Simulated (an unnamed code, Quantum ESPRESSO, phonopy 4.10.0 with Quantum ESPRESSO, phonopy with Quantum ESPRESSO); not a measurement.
# NaBe3 (Pm-3m): what a setting does to phonons from forces, part 2 of 2

Which setting is enough for the force constants of NaBe3 (Pm-3m)?

Quantum ESPRESSO 7.5; DFT LDA, plane waves, GBRV ultrasoft pseudopotentials (first level; the others are named where they enter).

So far, highest optical zone-centre mode (no LO-TO term) (cm⁻¹): step 5 (force constants by phonopy, shift 0.02 Å) 436; step 7 (displacement 0.001 Å) 436.

The structure was built from a prototype and need not be the compound's stable phase.

### 9. Forces on displaced atoms, shift 0.005 Å

Input file forces.py:

```python
import os
import numpy as np
from ase.io import read, write
from ase.calculators.espresso import Espresso, EspressoProfile
from glob import glob

def calculator(label):
    return Espresso(profile=EspressoProfile(command='mpirun -n 2 pw.x -nk 2', pseudo_dir=os.path.abspath('pseudo')), directory=label,
                    pseudopotentials={'Na': 'Na.upf', 'Be': 'Be.upf'}, kpts=(12, 12, 12),
                    input_data=dict(ecutwfc=45.0, ecutrho=270.0, occupations='smearing', smearing='fd', degauss=0.00735, conv_thr=1e-10,
                                    mixing_beta=0.7, electron_maxstep=200, tprnfor=True, tstress=False))

forces = []
for name in sorted(glob('POSCAR-*')):
    atoms = read(name, format='vasp')
    atoms.calc = calculator(name.replace('POSCAR', 'disp'))
    forces.append(atoms.get_forces())
    print(name, 'energy', round(atoms.get_potential_energy(), 6), 'eV  largest force', round(float(abs(forces[-1]).max()), 5), 'eV/A', flush=True)
np.save('forces.npy', np.array(forces))
```

Input file POSCAR:

```
Na Be
 1.0000000000000000
     3.6279781999999989    0.0000000000000000    0.0000000000000000
     0.0000000000000000    3.6279781999999989    0.0000000000000000
     0.0000000000000000    0.0000000000000000    3.6279781999999989
 Na  Be 
   1   3
Direct
  0.0000000000000000  0.0000000000000000  0.0000000000000000
  0.0000000000000000  0.5000000000000000  0.5000000000000000
  0.5000000000000000  0.0000000000000000  0.5000000000000000
  0.5000000000000000  0.5000000000000000  0.0000000000000000
```

Input file displace.py:

```python
import phonopy
from phonopy.interface.calculator import read_crystal_structure, write_supercells_with_displacements

cell, info = read_crystal_structure('POSCAR', interface_mode='vasp')
ph = phonopy.Phonopy(cell, supercell_matrix=[1, 1, 1], primitive_matrix='P')
ph.generate_displacements(distance=0.005)
write_supercells_with_displacements('vasp', ph.supercell, ph.supercells_with_displacements)
ph.save('phonopy_disp.yaml')
print(len(ph.supercells_with_displacements), 'displaced supercells of', len(ph.supercell), 'atoms')
```

Run with:

```sh
$ python displace.py
$ python forces.py
```

The log of the run:

```text
POSCAR-001 energy -2433.296444 eV  largest force 0.035 eV/A
POSCAR-002 energy -2433.296512 eV  largest force 0.01681 eV/A
```

The largest force components lie between 0.017 and 0.035 eV/Å.

### 10. Force constants by phonopy, shift 0.005 Å

Input file phonons.py:

```python
import numpy as np
import phonopy

ph = phonopy.load('phonopy_disp.yaml', produce_fc=False, is_nac=False)
f = np.load('forces.npy')
ph.forces = f - f.mean(axis=1, keepdims=True)
ph.produce_force_constants()
ph.symmetrize_force_constants()
ph.run_qpoints([[0, 0, 0]])
print('THz', np.round(ph.qpoints.frequencies[0], 3))
ph.set_irreps([0, 0, 0], degeneracy_tolerance=0.05)
ph.show_irreps()
```

Run with:

```sh
$ python phonons.py
```

The log of the run:

```text
THz [-3.865 -3.865 -3.865 -0.    -0.     0.    12.82  12.82  12.82  13.065
 13.065 13.065]

-------------------------------
  Irreducible representations
-------------------------------
q-point: [0. 0. 0.]
Point group: m-3m
Point group at q-point: m-3m

Original rotation matrices:

     1         2         3         4         5         6
 --------  --------  --------  --------  --------  --------
  1  0  0  -1  0  0   0 -1  0   0  1  0  -1  0  0   1  0  0
  0  1  0   0 -1  0   1  0  0  -1  0  0   0 -1  0   0  1  0
  0  0  1   0  0 -1   0  0  1   0  0 -1   0  0  1   0  0 -1

     7         8         9        10        11        12
 --------  --------  --------  --------  --------  --------
[...]
13        14        15        16        17        18
 --------  --------  --------  --------  --------  --------
[...]
37        38        39        40        41        42
[...]
43        44        45        46        47        48
[...]
Transformation matrix:

 1.000  0.000  0.000
 0.000  1.000  0.000
 0.000  0.000  1.000
[...]
C4^2       sgh       C2        sgd       C3        S6
[...]
C2        sgd       C3        S6        C4        S4
[...]
C3        S6        C2        sgd       C3        S6
[...]
C4        S4        C3        S6        C4        S4
[...]
C3        S6        C2        sgd       C3        S6
 --------  --------  --------  --------  --------  --------
[...]
C2        sgd       C3        S6        C4        S4
 --------  --------  --------  --------  --------  --------
[...]
0  0 -1   0  0  1   0  0 -1   0  0  1   0  0 -1   0  0  1
  0 -1  0   0  1  0  -1  0  0   1  0  0   0  1  0   0 -1  0

Character table:

  1 (  -3.865): T1u
    ( 3,   0.0) ( 3, 180.0) ( 1,   0.0) ( 1, 180.0) ( 1, 180.0) ( 1,   0.0)
    ( 1,   0.0) ( 1, 180.0) ( 1, 180.0) ( 1,   0.0) ( 1, 180.0) ( 1,   0.0)
    ( 1, 180.0) ( 1,   0.0) ( 1, 180.0) ( 1,   0.0) ( 0,   0.0) ( 0,   0.0)
[...]
4 (  -0.000): T1u
[...]
7 (  12.820): T2u
[...]
10 (  13.065): T1u
[...]
( 0,   0.0) ( 0,   0.0) ( 1, 180.0) ( 1,   0.0) ( 0,   0.0) ( 0,   0.0)
    ( 1, 180.0) ( 1,   0.0) ( 0,   0.0) ( 0,   0.0) ( 1,   0.0) ( 1, 180.0)
```

The highest optical mode goes from 435.8 cm⁻¹ in the first run to 435.8 cm⁻¹ in the same cell.

### 11. Side by side: Quantum ESPRESSO LDA GBRV ultrasoft 45 (own cell), shift 0.02 A and Quantum ESPRESSO LDA GBRV ultrasoft 45, shift 0.005 A

Modes are paired by rank here, not by symmetry.

Worked out from the results:

```yaml
root_mean_square_difference: 0.4 cm⁻¹
largest_difference: 0.66 cm⁻¹
```

Mode numbers are those of the first run; the acoustic modes at Γ are left out. Frequencies side by side, by row:

| q (reciprocal lattice) | mode | Quantum ESPRESSO LDA GBRV ultrasoft 45 (own cell), shift 0.02 A (cm⁻¹) | Quantum ESPRESSO LDA GBRV ultrasoft 45, shift 0.005 A (cm⁻¹) |
| --- | --- | --- | --- |
| 0 0 0 | 1 | -128.2 | -128.9 |
| 0 0 0 | 2 | -128.2 | -128.9 |
| 0 0 0 | 3 | -128.2 | -128.9 |
| 0 0 0 | 7 | 427.8 | 427.6 |
| 0 0 0 | 8 | 427.8 | 427.6 |
| 0 0 0 | 9 | 427.8 | 427.6 |
| 0 0 0 | 10 | 435.8 | 435.8 |
| 0 0 0 | 11 | 435.8 | 435.8 |
| 0 0 0 | 12 | 435.8 | 435.8 |

The largest difference on the solved modes is 0.66 cm⁻¹, 0.15 % of the first level's highest frequency.

### 12. Displaced cells, shift 0.05 Å

forces.py is that of step 9.

POSCAR is that of step 9.

displace.py: that of step 9 with these lines changed.

```diff
@@ -5,3 +5,3 @@
 ph = phonopy.Phonopy(cell, supercell_matrix=[1, 1, 1], primitive_matrix='P')
-ph.generate_displacements(distance=0.005)
+ph.generate_displacements(distance=0.05)
 write_supercells_with_displacements('vasp', ph.supercell, ph.supercells_with_displacements)
```

Run with:

```sh
$ python displace.py
$ python forces.py
```

The log of the run:

```text
POSCAR-001 energy -2433.287789 eV  largest force 0.34993 eV/A
POSCAR-002 energy -2433.29386 eV  largest force 0.16879 eV/A
```

The largest force components lie between 0.17 and 0.35 eV/Å.

### 13. Force constants by phonopy, shift 0.05 Å

phonons.py is that of step 10.

Run with:

```sh
$ python phonons.py
```

The log of the run:

```text
THz [-3.765 -3.765 -3.765 -0.    -0.     0.    12.846 12.846 12.846 13.07
 13.07  13.07 ]

-------------------------------
  Irreducible representations
-------------------------------
q-point: [0. 0. 0.]
Point group: m-3m
Point group at q-point: m-3m

Original rotation matrices:

     1         2         3         4         5         6
 --------  --------  --------  --------  --------  --------
  1  0  0  -1  0  0   0 -1  0   0  1  0  -1  0  0   1  0  0
  0  1  0   0 -1  0   1  0  0  -1  0  0   0 -1  0   0  1  0
  0  0  1   0  0 -1   0  0  1   0  0 -1   0  0  1   0  0 -1

     7         8         9        10        11        12
 --------  --------  --------  --------  --------  --------
[...]
13        14        15        16        17        18
 --------  --------  --------  --------  --------  --------
[...]
37        38        39        40        41        42
[...]
43        44        45        46        47        48
[...]
Transformation matrix:

 1.000  0.000  0.000
 0.000  1.000  0.000
 0.000  0.000  1.000

[...]
C4^2       sgh       C2        sgd       C3        S6
[...]
C2        sgd       C3        S6        C4        S4
[...]
C3        S6        C2        sgd       C3        S6
[...]
C4        S4        C3        S6        C4        S4
[...]
C3        S6        C2        sgd       C3        S6
 --------  --------  --------  --------  --------  --------
[...]
C2        sgd       C3        S6        C4        S4
 --------  --------  --------  --------  --------  --------
[...]
0  0 -1   0  0  1   0  0 -1   0  0  1   0  0 -1   0  0  1
  0 -1  0   0  1  0  -1  0  0   1  0  0   0  1  0   0 -1  0

Character table:

  1 (  -3.765): T1u
    ( 3,   0.0) ( 3, 180.0) ( 1,   0.0) ( 1, 180.0) ( 1, 180.0) ( 1,   0.0)
    ( 1,   0.0) ( 1, 180.0) ( 1, 180.0) ( 1,   0.0) ( 1, 180.0) ( 1,   0.0)
    ( 1, 180.0) ( 1,   0.0) ( 1, 180.0) ( 1,   0.0) ( 0,   0.0) ( 0,   0.0)
[...]
4 (  -0.000): T1u
[...]
7 (  12.846): T2u
[...]
10 (  13.070): T1u
[...]
( 0,   0.0) ( 0,   0.0) ( 1, 180.0) ( 1,   0.0) ( 0,   0.0) ( 0,   0.0)
    ( 1, 180.0) ( 1,   0.0) ( 0,   0.0) ( 0,   0.0) ( 1,   0.0) ( 1, 180.0)
```

The highest optical mode goes from 435.8 cm⁻¹ in the first run to 435.9 cm⁻¹ in the same cell.

### 14. The two compared: Quantum ESPRESSO LDA GBRV ultrasoft 45 (own cell), shift 0.02 A and Quantum ESPRESSO LDA GBRV ultrasoft 45, shift 0.05 A

Modes are paired by rank here, not by symmetry.

Numbers from this step:

* root-mean-square difference: 1.59 cm⁻¹
* largest difference: 2.67 cm⁻¹

Mode numbers are those of the first run; the acoustic modes at Γ are left out. Frequencies side by side, by row:

| q (reciprocal lattice) | mode | Quantum ESPRESSO LDA GBRV ultrasoft 45 (own cell), shift 0.02 A (cm⁻¹) | Quantum ESPRESSO LDA GBRV ultrasoft 45, shift 0.05 A (cm⁻¹) |
| --- | --- | --- | --- |
| 0 0 0 | 1 | -128.2 | -125.6 |
| 0 0 0 | 2 | -128.2 | -125.6 |
| 0 0 0 | 3 | -128.2 | -125.6 |
| 0 0 0 | 7 | 427.8 | 428.5 |
| 0 0 0 | 8 | 427.8 | 428.5 |
| 0 0 0 | 9 | 427.8 | 428.5 |
| 0 0 0 | 10 | 435.8 | 435.9 |
| 0 0 0 | 11 | 435.8 | 435.9 |
| 0 0 0 | 12 | 435.8 | 435.9 |

The largest difference on the solved modes is 2.7 cm⁻¹, 0.61 % of the first level's highest frequency.

### 15. Forces on displaced atoms, shift 0.1 Å

forces.py is that of step 12.

POSCAR is that of step 12.

displace.py: that of step 12 with these lines changed.

```diff
@@ -5,3 +5,3 @@
 ph = phonopy.Phonopy(cell, supercell_matrix=[1, 1, 1], primitive_matrix='P')
-ph.generate_displacements(distance=0.05)
+ph.generate_displacements(distance=0.1)
 write_supercells_with_displacements('vasp', ph.supercell, ph.supercells_with_displacements)
```

Run with:

```sh
$ python displace.py
$ python forces.py
```

The log of the run:

```text
POSCAR-001 energy -2433.261538 eV  largest force 0.69944 eV/A
POSCAR-002 energy -2433.285685 eV  largest force 0.33916 eV/A
```

The largest force components lie between 0.34 and 0.70 eV/Å.

### 16. Force constants by phonopy, shift 0.1 Å

phonons.py is that of step 13.

Run with:

```sh
$ python phonons.py
```

The log of the run:

```text
THz [-3.603 -3.603 -3.603 -0.    -0.    -0.    12.868 12.868 12.868 13.076
 13.076 13.076]

-------------------------------
  Irreducible representations
-------------------------------
q-point: [0. 0. 0.]
Point group: m-3m
Point group at q-point: m-3m

Original rotation matrices:

     1         2         3         4         5         6
 --------  --------  --------  --------  --------  --------
  1  0  0  -1  0  0   0 -1  0   0  1  0  -1  0  0   1  0  0
  0  1  0   0 -1  0   1  0  0  -1  0  0   0 -1  0   0  1  0
  0  0  1   0  0 -1   0  0  1   0  0 -1   0  0  1   0  0 -1

     7         8         9        10        11        12
 --------  --------  --------  --------  --------  --------
[...]
13        14        15        16        17        18
 --------  --------  --------  --------  --------  --------
[...]
37        38        39        40        41        42
[...]
43        44        45        46        47        48
[...]
Transformation matrix:

 1.000  0.000  0.000
 0.000  1.000  0.000
 0.000  0.000  1.000
[...]
C4^2       sgh       C2        sgd       C3        S6
[...]
C2        sgd       C3        S6        C4        S4
[...]
C3        S6        C2        sgd       C3        S6
[...]
C4        S4        C3        S6        C4        S4
[...]
C3        S6        C2        sgd       C3        S6
 --------  --------  --------  --------  --------  --------
[...]
C2        sgd       C3        S6        C4        S4
 --------  --------  --------  --------  --------  --------
[...]
0  0 -1   0  0  1   0  0 -1   0  0  1   0  0 -1   0  0  1
  0 -1  0   0  1  0  -1  0  0   1  0  0   0  1  0   0 -1  0

Character table:

  1 (  -3.603): T1u
    ( 3,   0.0) ( 3, 180.0) ( 1,   0.0) ( 1, 180.0) ( 1, 180.0) ( 1,   0.0)
    ( 1,   0.0) ( 1, 180.0) ( 1, 180.0) ( 1,   0.0) ( 1, 180.0) ( 1,   0.0)
    ( 1, 180.0) ( 1,   0.0) ( 1, 180.0) ( 1,   0.0) ( 0,   0.0) ( 0,   0.0)
[...]
4 (  -0.000): T1u
[...]
7 (  12.868): T2u
[...]
10 (  13.076): T1u
[...]
( 0,   0.0) ( 0,   0.0) ( 1, 180.0) ( 1,   0.0) ( 0,   0.0) ( 0,   0.0)
    ( 1, 180.0) ( 1,   0.0) ( 0,   0.0) ( 0,   0.0) ( 1,   0.0) ( 1, 180.0)
```

The highest optical mode goes from 435.8 cm⁻¹ in the first run to 436.2 cm⁻¹ in the same cell.

### 17. Side by side: Quantum ESPRESSO LDA GBRV ultrasoft 45 (own cell), shift 0.02 A and Quantum ESPRESSO LDA GBRV ultrasoft 45, shift 0.1 A

Numbers from this step:

- root-mean-square difference: 4.73 cm⁻¹
- largest difference: 8.06 cm⁻¹

Optical modes, paired by symmetry label. Frequencies side by side, by row:

| q (reciprocal lattice) | mode | Quantum ESPRESSO LDA GBRV ultrasoft 45 (own cell), shift 0.02 A (cm⁻¹) | Quantum ESPRESSO LDA GBRV ultrasoft 45, shift 0.1 A (cm⁻¹) |
| --- | --- | --- | --- |
| 0 0 0 | 1 | -128.2 | -120.2 |
| 0 0 0 | 2 | -128.2 | -120.2 |
| 0 0 0 | 3 | -128.2 | -120.2 |
| 0 0 0 | 7 | 427.8 | 429.2 |
| 0 0 0 | 8 | 427.8 | 429.2 |
| 0 0 0 | 9 | 427.8 | 429.2 |
| 0 0 0 | 10 | 435.8 | 436.2 |
| 0 0 0 | 11 | 435.8 | 436.2 |
| 0 0 0 | 12 | 435.8 | 436.2 |

The largest difference on the solved modes is 8.1 cm⁻¹, 1.8 % of the first level's highest frequency, on a mode that goes from 128i to 120i cm⁻¹.

### 18. Forces on displaced atoms, shift 0.2 Å

forces.py is that of step 15.

POSCAR is that of step 15.

displace.py: that of step 15 with these lines changed.

```diff
@@ -5,3 +5,3 @@
 ph = phonopy.Phonopy(cell, supercell_matrix=[1, 1, 1], primitive_matrix='P')
-ph.generate_displacements(distance=0.1)
+ph.generate_displacements(distance=0.2)
 write_supercells_with_displacements('vasp', ph.supercell, ph.supercells_with_displacements)
```

Run with:

```sh
$ python displace.py
$ python forces.py
```

The log of the run:

```text
POSCAR-001 energy -2433.156753 eV  largest force 1.39541 eV/A
POSCAR-002 energy -2433.252112 eV  largest force 0.69041 eV/A
```

The largest force components lie between 0.69 and 1.4 eV/Å.

### 19. From forces to phonons, shift 0.2 Å

phonons.py is that of step 16.

Run with:

```sh
$ python phonons.py
```

The log of the run:

```text
THz [-2.895 -2.895 -2.895 -0.     0.     0.    12.948 12.948 12.948 13.102
 13.102 13.102]

-------------------------------
  Irreducible representations
-------------------------------
q-point: [0. 0. 0.]
Point group: m-3m
Point group at q-point: m-3m

Original rotation matrices:

     1         2         3         4         5         6
 --------  --------  --------  --------  --------  --------
  1  0  0  -1  0  0   0 -1  0   0  1  0  -1  0  0   1  0  0
  0  1  0   0 -1  0   1  0  0  -1  0  0   0 -1  0   0  1  0
  0  0  1   0  0 -1   0  0  1   0  0 -1   0  0  1   0  0 -1

     7         8         9        10        11        12
 --------  --------  --------  --------  --------  --------
[...]
13        14        15        16        17        18
 --------  --------  --------  --------  --------  --------
[...]
37        38        39        40        41        42
[...]
43        44        45        46        47        48
[...]
Transformation matrix:

 1.000  0.000  0.000
 0.000  1.000  0.000
 0.000  0.000  1.000
[...]
C4^2       sgh       C2        sgd       C3        S6
[...]
C2        sgd       C3        S6        C4        S4
[...]
C3        S6        C2        sgd       C3        S6
[...]
C4        S4        C3        S6        C4        S4
[...]
C3        S6        C2        sgd       C3        S6
 --------  --------  --------  --------  --------  --------
[...]
C2        sgd       C3        S6        C4        S4
 --------  --------  --------  --------  --------  --------
[...]
0  0 -1   0  0  1   0  0 -1   0  0  1   0  0 -1   0  0  1
  0 -1  0   0  1  0  -1  0  0   1  0  0   0  1  0   0 -1  0

Character table:

  1 (  -2.895): T1u
    ( 3,   0.0) ( 3, 180.0) ( 1,   0.0) ( 1, 180.0) ( 1, 180.0) ( 1,   0.0)
    ( 1,   0.0) ( 1, 180.0) ( 1, 180.0) ( 1,   0.0) ( 1, 180.0) ( 1,   0.0)
    ( 1, 180.0) ( 1,   0.0) ( 1, 180.0) ( 1,   0.0) ( 0,   0.0) ( 0,   0.0)
[...]
4 (  -0.000): T1u
[...]
7 (  12.948): T2u
[...]
10 (  13.102): T1u
[...]
( 0,   0.0) ( 0,   0.0) ( 1, 180.0) ( 1,   0.0) ( 0,   0.0) ( 0,   0.0)
    ( 1, 180.0) ( 1,   0.0) ( 0,   0.0) ( 0,   0.0) ( 1,   0.0) ( 1, 180.0)
```

The highest optical mode goes from 435.8 cm⁻¹ in the first run to 437.1 cm⁻¹ in the same cell.

### 20. The two compared: Quantum ESPRESSO LDA GBRV ultrasoft 45 (own cell), shift 0.02 A and Quantum ESPRESSO LDA GBRV ultrasoft 45, shift 0.2 A

Worked out from the results:

* root-mean-square difference: 18.46 cm⁻¹
* largest difference: 31.68 cm⁻¹

Optical modes, paired by symmetry label. Frequencies side by side, by row:

| q (reciprocal lattice) | mode | Quantum ESPRESSO LDA GBRV ultrasoft 45 (own cell), shift 0.02 A (cm⁻¹) | Quantum ESPRESSO LDA GBRV ultrasoft 45, shift 0.2 A (cm⁻¹) |
| --- | --- | --- | --- |
| 0 0 0 | 1 | -128.2 | -96.57 |
| 0 0 0 | 2 | -128.2 | -96.57 |
| 0 0 0 | 3 | -128.2 | -96.57 |
| 0 0 0 | 7 | 427.8 | 431.9 |
| 0 0 0 | 8 | 427.8 | 431.9 |
| 0 0 0 | 9 | 427.8 | 431.9 |
| 0 0 0 | 10 | 435.8 | 437.1 |
| 0 0 0 | 11 | 435.8 | 437.1 |
| 0 0 0 | 12 | 435.8 | 437.1 |

The largest difference on the solved modes is 31.7 cm⁻¹, 7.3 % of the first level's highest frequency, on a mode that goes from 128i to 97i cm⁻¹.

### 21. The ladder

Results are set side by side.

Optical modes at the zone centre, no LO-TO term. Levels:

| level | volume (Å³/atom) | highest (cm⁻¹) | median (cm⁻¹) | lowest optical (cm⁻¹) | imaginary modes |
| --- | --- | --- | --- | --- | --- |
| Quantum ESPRESSO LDA GBRV ultrasoft 45 (own cell), shift 0.02 A | 11.94 | 435.8 | 427.8 | -128.2 | 3 |
| Quantum ESPRESSO LDA GBRV ultrasoft 45, shift 0.001 A | 11.94 | 436.1 | 425.9 | -132.4 | 3 |
| Quantum ESPRESSO LDA GBRV ultrasoft 45, shift 0.005 A | 11.94 | 435.8 | 427.6 | -128.9 | 3 |
| Quantum ESPRESSO LDA GBRV ultrasoft 45, shift 0.05 A | 11.94 | 435.9 | 428.5 | -125.6 | 3 |
| Quantum ESPRESSO LDA GBRV ultrasoft 45, shift 0.1 A | 11.94 | 436.2 | 429.2 | -120.2 | 3 |
| Quantum ESPRESSO LDA GBRV ultrasoft 45, shift 0.2 A | 11.94 | 437.1 | 431.9 | -96.6 | 3 |

The highest mode spans 435.8 to 437.1 cm⁻¹ over the rows.

### 22. Results

- space group after relaxation: Pm-3m
- highest and lowest optical mode, Quantum ESPRESSO LDA GBRV ultrasoft 45 (own cell), shift 0.02 A: 436 and -128 cm⁻¹
- highest and lowest optical mode, Quantum ESPRESSO LDA GBRV ultrasoft 45, shift 0.001 A: 436 and -132 cm⁻¹
- highest and lowest optical mode, Quantum ESPRESSO LDA GBRV ultrasoft 45, shift 0.005 A: 436 and -129 cm⁻¹
- highest and lowest optical mode, Quantum ESPRESSO LDA GBRV ultrasoft 45, shift 0.05 A: 436 and -126 cm⁻¹
- highest and lowest optical mode, Quantum ESPRESSO LDA GBRV ultrasoft 45, shift 0.1 A: 436 and -120 cm⁻¹
- highest and lowest optical mode, Quantum ESPRESSO LDA GBRV ultrasoft 45, shift 0.2 A: 437 and -97 cm⁻¹
- highest optical zone-centre mode (no LO-TO term) (first level): 435.8 cm⁻¹

What this shows: Of the settings tried, shift 0.005 Å and shift 0.05 Å hold all modes within 4 cm⁻¹ of the first run, whose highest mode lies at 436 cm⁻¹. With Quantum ESPRESSO LDA the optical modes of NaBe3 at the zone centre run from 128i to 436 cm⁻¹, so the structure is a saddle point at this level. The rows at large shifts hold anharmonic terms. Every level has imaginary modes at the zone centre, so this structure is a saddle point. Against the first run, shift 0.005 Å comes nearest (0.7 cm⁻¹ at most) and shift 0.2 Å is farthest (31.7 cm⁻¹). The first run is the reference of this series, not a converged limit; all members share its relaxed cell. Only the limit of small shifts gives harmonic frequencies; anharmonic terms grow as the square of the shift, soonest in soft modes. Linewidths and thermal expansion are left out. In a metal the frequencies hang on the k mesh and the smearing, most of all near Kohn anomalies. The runs are without spin polarisation, although the cell has an odd electron count or an open d or f shell, so a magnetic state was not tested. The unnamed code's run uses PAW files made for PBE under another functional. The structure is a hypothetical one, built on a prototype.

[Host names and launcher messages were left out of these logs when they were recorded.]

[Logs are printed without paths, hosts, clocks, repeated set-up lines and the standing remarks that a program may print on its own settings, such as how far it seeks lower states.]

[Hosts, paths, dates, database ids (printed as entryN), source tags and the programs' standing remarks are cut or masked in the printed files.]
